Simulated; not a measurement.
# The 3-layer 1T-ZrS2 (AA) under a gate, part 2 of 2

How does the 3-layer 1T-ZrS2 (AA) take up charge from its gate?

Plane-wave DFT, PBE-D3(BJ), built-in PAW.

So far. Step 10 (Gated layer, added electrons -6×10¹³ per cm²): Against the uncharged case this takes -5.12 V.

## (11) Gated layer, added electrons -10×10¹³ per cm²

The input, input.yaml:

```yaml
crystal:
  lattice:
    - [3.6393126796, 0.0, 0.0]
    - [-1.8196563398, 3.1517372329, 0.0]
    - [0.0, 0.0, 59.8834701075]
  atoms:
    - { symbol: S, position: [0.6666666667, 0.3333333333, 0.3799045038] }
    - { symbol: Zr, position: [0.0, 0.0, 0.404326442] }
    - { symbol: S, position: [0.3333333333, 0.6666666667, 0.4286974359] }
    - { symbol: S, position: [0.6666666667, 0.3333333333, 0.4756411064] }
    - { symbol: Zr, position: [0.0, 0.0, 0.5] }
    - { symbol: S, position: [0.3333333333, 0.6666666667, 0.5243588936] }
    - { symbol: S, position: [0.6666666667, 0.3333333333, 0.5713025641] }
    - { symbol: Zr, position: [0.0, 0.0, 0.595673558] }
    - { symbol: S, position: [0.3333333333, 0.6666666667, 0.6200954962] }
  periodic: [true, true, false]
  symmetry: { detect: true }
total_charge: 0.114702
kpoints:
  mp_grid: { grid: [48, 48, 1] }
  band_path:
    path: [[0, 0, 0], [0.5, 0, 0], [0.33333333, 0.33333333, 0], [0, 0, 0]]
    npoints: 16
hamiltonian:
  xc: pbe
  dispersion: d3bj
scf:
  occupations: { method: fermi_dirac, width: 0.02585 }
  convergence: { dr2_threshold: 1.0e-10 }
output:
  forces: true
  eigenvalues: true
  dos: { projected: true, e_range: [-3, 3], de: 0.01 }
  write_potential: true
  write_density: true
  volumetric_format: npy
  elf: true
external_charges:
  - { charge: 0, barrier: 10, axis: 3, height: 40.633, sigma: 0.25 }
  - { charge: -0.114702, axis: 3, height: 42.133, sigma: 0.5 }
```

Started as:

```
dft run input.yaml --threads 4 --pin off --max-ram 16384MiB --backend cpu --events-out ev --progress --plain --runs-dir out
```

The job ended after 13 min (4 threads of Arm Neoverse N1, shared host; peak memory 4.2 GiB; 52 min of CPU time).

Against the uncharged case this takes -8.18 V.

## (12) The series together

This step: plane-wave DFT, PBE-D3(BJ), built-in PAW; charging by gates.

The potential behind each gate is read from every run and counted from the uncharged case.

Voltage on the gate against the layer's Fermi level, from the uncharged case. Gate voltage against added electrons:

```tsv
added electrons (10¹³ per cm²)	gate voltage (V)
-10.00	-8.18
-6.00	-5.12
-3.00	-2.81
-1.00	-1.25
0.00	0
1.00	1.24
3.00	2.75
6.00	4.96
10.00	7.84
```

Charge step over voltage step between neighbouring densities. Table of total capacitance by added electrons:

```tsv
added electrons (10¹³ per cm²)	total capacitance (µF/cm²)
-8.00	2.09
-4.50	2.09
-2.00	2.06
-0.50	1.28
0.50	1.30
2.00	2.11
4.50	2.17
8.00	2.23
```

Work function of the face away from the gate. Table of work function of the far face by added electrons:

```tsv
added electrons (1e13 /cm²)	work function of the far face (eV)
-10.00	6.14
-6.00	6.21
-3.00	6.25
-1.00	6.28
0.00	5.88
1.00	5.46
3.00	5.46
6.00	5.46
10.00	5.46
```

By hand: 10¹³ electrons per cm² are 0.001 e/Å², which by Gauss's law end a field of 0.181 V/Å. At 10×10¹³ holes per cm² the field towards a gate is 1.810 V/Å, which over the 5 Å from the outer atoms would drop 9.05 V; the run needs 8.18 V.

## (13) Varying the input: scf.mixing.preconditioner = "ldos"

This step: plane-wave DFT, PBE-D3(BJ), built-in PAW.

A run with a changed input: it repeats the earlier run at 1 × 10¹³ added electrons per cm² with scf.mixing.preconditioner to ldos.

input.yaml, the sections that differ from step 11:

```yaml
total_charge: -0.01147
kpoints:
  mp_grid: { grid: [48, 48, 1] }
scf:
  occupations: { method: fermi_dirac, width: 0.02585 }
  convergence: { dr2_threshold: 1.0e-10 }
  mixing: { preconditioner: ldos }
output:
  forces: true
  eigenvalues: true
  write_potential: true
  write_density: true
  volumetric_format: npy
external_charges:
  - { charge: 0, barrier: 10, axis: 3, height: 40.633, sigma: 0.25 }
  - { charge: 0.01147, axis: 3, height: 42.133, sigma: 0.5 }
# crystal, hamiltonian: as in step 11
```

The job ended after 11 min (4 threads; peak memory 4.3 GiB; 43 min of CPU time).

This step gave:

```
energy at zero smearing                                                             : -17980.7506 eV
potential beyond the upper barrier and gate, less the barrier, from the Fermi level : 4.626 eV
```

```tsv
quantity	this run	earlier run	difference
potential beyond the upper barrier and gate, less the barrier, from the Fermi level (eV)	4.626	4.626	0
```

Nothing in the table moves by 0.01 in its unit.

## (14) A changed input

This step: plane-wave DFT, PBE-D3(BJ), built-in PAW, but for the change named below.

Another changed input: it repeats the earlier run at 1 × 10¹³ added electrons per cm² with accuracy to low, hamiltonian.xc from pbe to pbesol and basis.ecutwfc to 450 eV.

Changes to input.yaml since step 13:

```diff
@@ -21,3 +21,3 @@
 hamiltonian:
-  xc: pbe
+  xc: pbesol
   dispersion: d3bj
@@ -26,3 +26,2 @@
   convergence: { dr2_threshold: 1.0e-10 }
-  mixing: { preconditioner: ldos }
 output:
@@ -36 +35,4 @@
   - { charge: 0.01147, axis: 3, height: 42.133, sigma: 0.5 }
+accuracy: low
+basis:
+  ecutwfc: "450 eV"
```

Run time: 12 min. Hardware: 4 threads; peak memory 4.7 GiB; 48 min of CPU time.

```tsv
quantity	this run	earlier run	difference
potential beyond the upper barrier and gate, less the barrier, from the Fermi level (eV)	4.697	4.626	0.071
```

It moves by +0.0712 eV.

The change shows in the results, which are not taken further.

## (15) Summary of results

- gap with uncharged gates: 0.973 eV
- gate voltage at 10×10¹³ holes per cm²: -8.18 V
- gate voltage at 10×10¹³ electrons per cm²: +7.84 V
- total capacitance near 8×10¹³ holes per cm²: 2.09 µF/cm²

What this shows: Putting 10×10¹³ holes per cm² on the layer takes -8.18 V on the gate; how far the Fermi level moves against the bands is taken for single layers without spin and with an even electron count alone. Between the first holes and the first electrons the voltage runs over 2.49 V: the drop across the plates for that charge, plus the way of the Fermi level through the region of the 0.97 eV gap. The zero of the voltage lies where the smearing puts the uncharged Fermi level. Plates 5 Å apart would give 1.77 µF/cm² in vacuum; the computed total runs from 1.3 to 2.23 µF/cm². A value over that of the plates means that the screening charge has its centre outside the outer atoms; a low density of states works the other way. Few carriers sample few k-points, so the slopes at the lowest densities depend on the mesh and on the temperature. The gates are charged sheets behind model barriers, not atoms. Spin-orbit coupling is left out.

[Logs are printed without paths, hosts, clocks, repeated set-up lines and the standing remarks that a program may print on its own settings, such as how far it seeks lower states.]

[Hosts, paths, dates, database ids (printed as entryN), source tags and the programs' standing remarks are cut or masked in the printed files.]

[Maps of the electrostatic potential energy from the program leave out the sawtooth potential of an applied field or a dipole correction, so their vacuum need not be flat; planar profiles and work functions include it.]
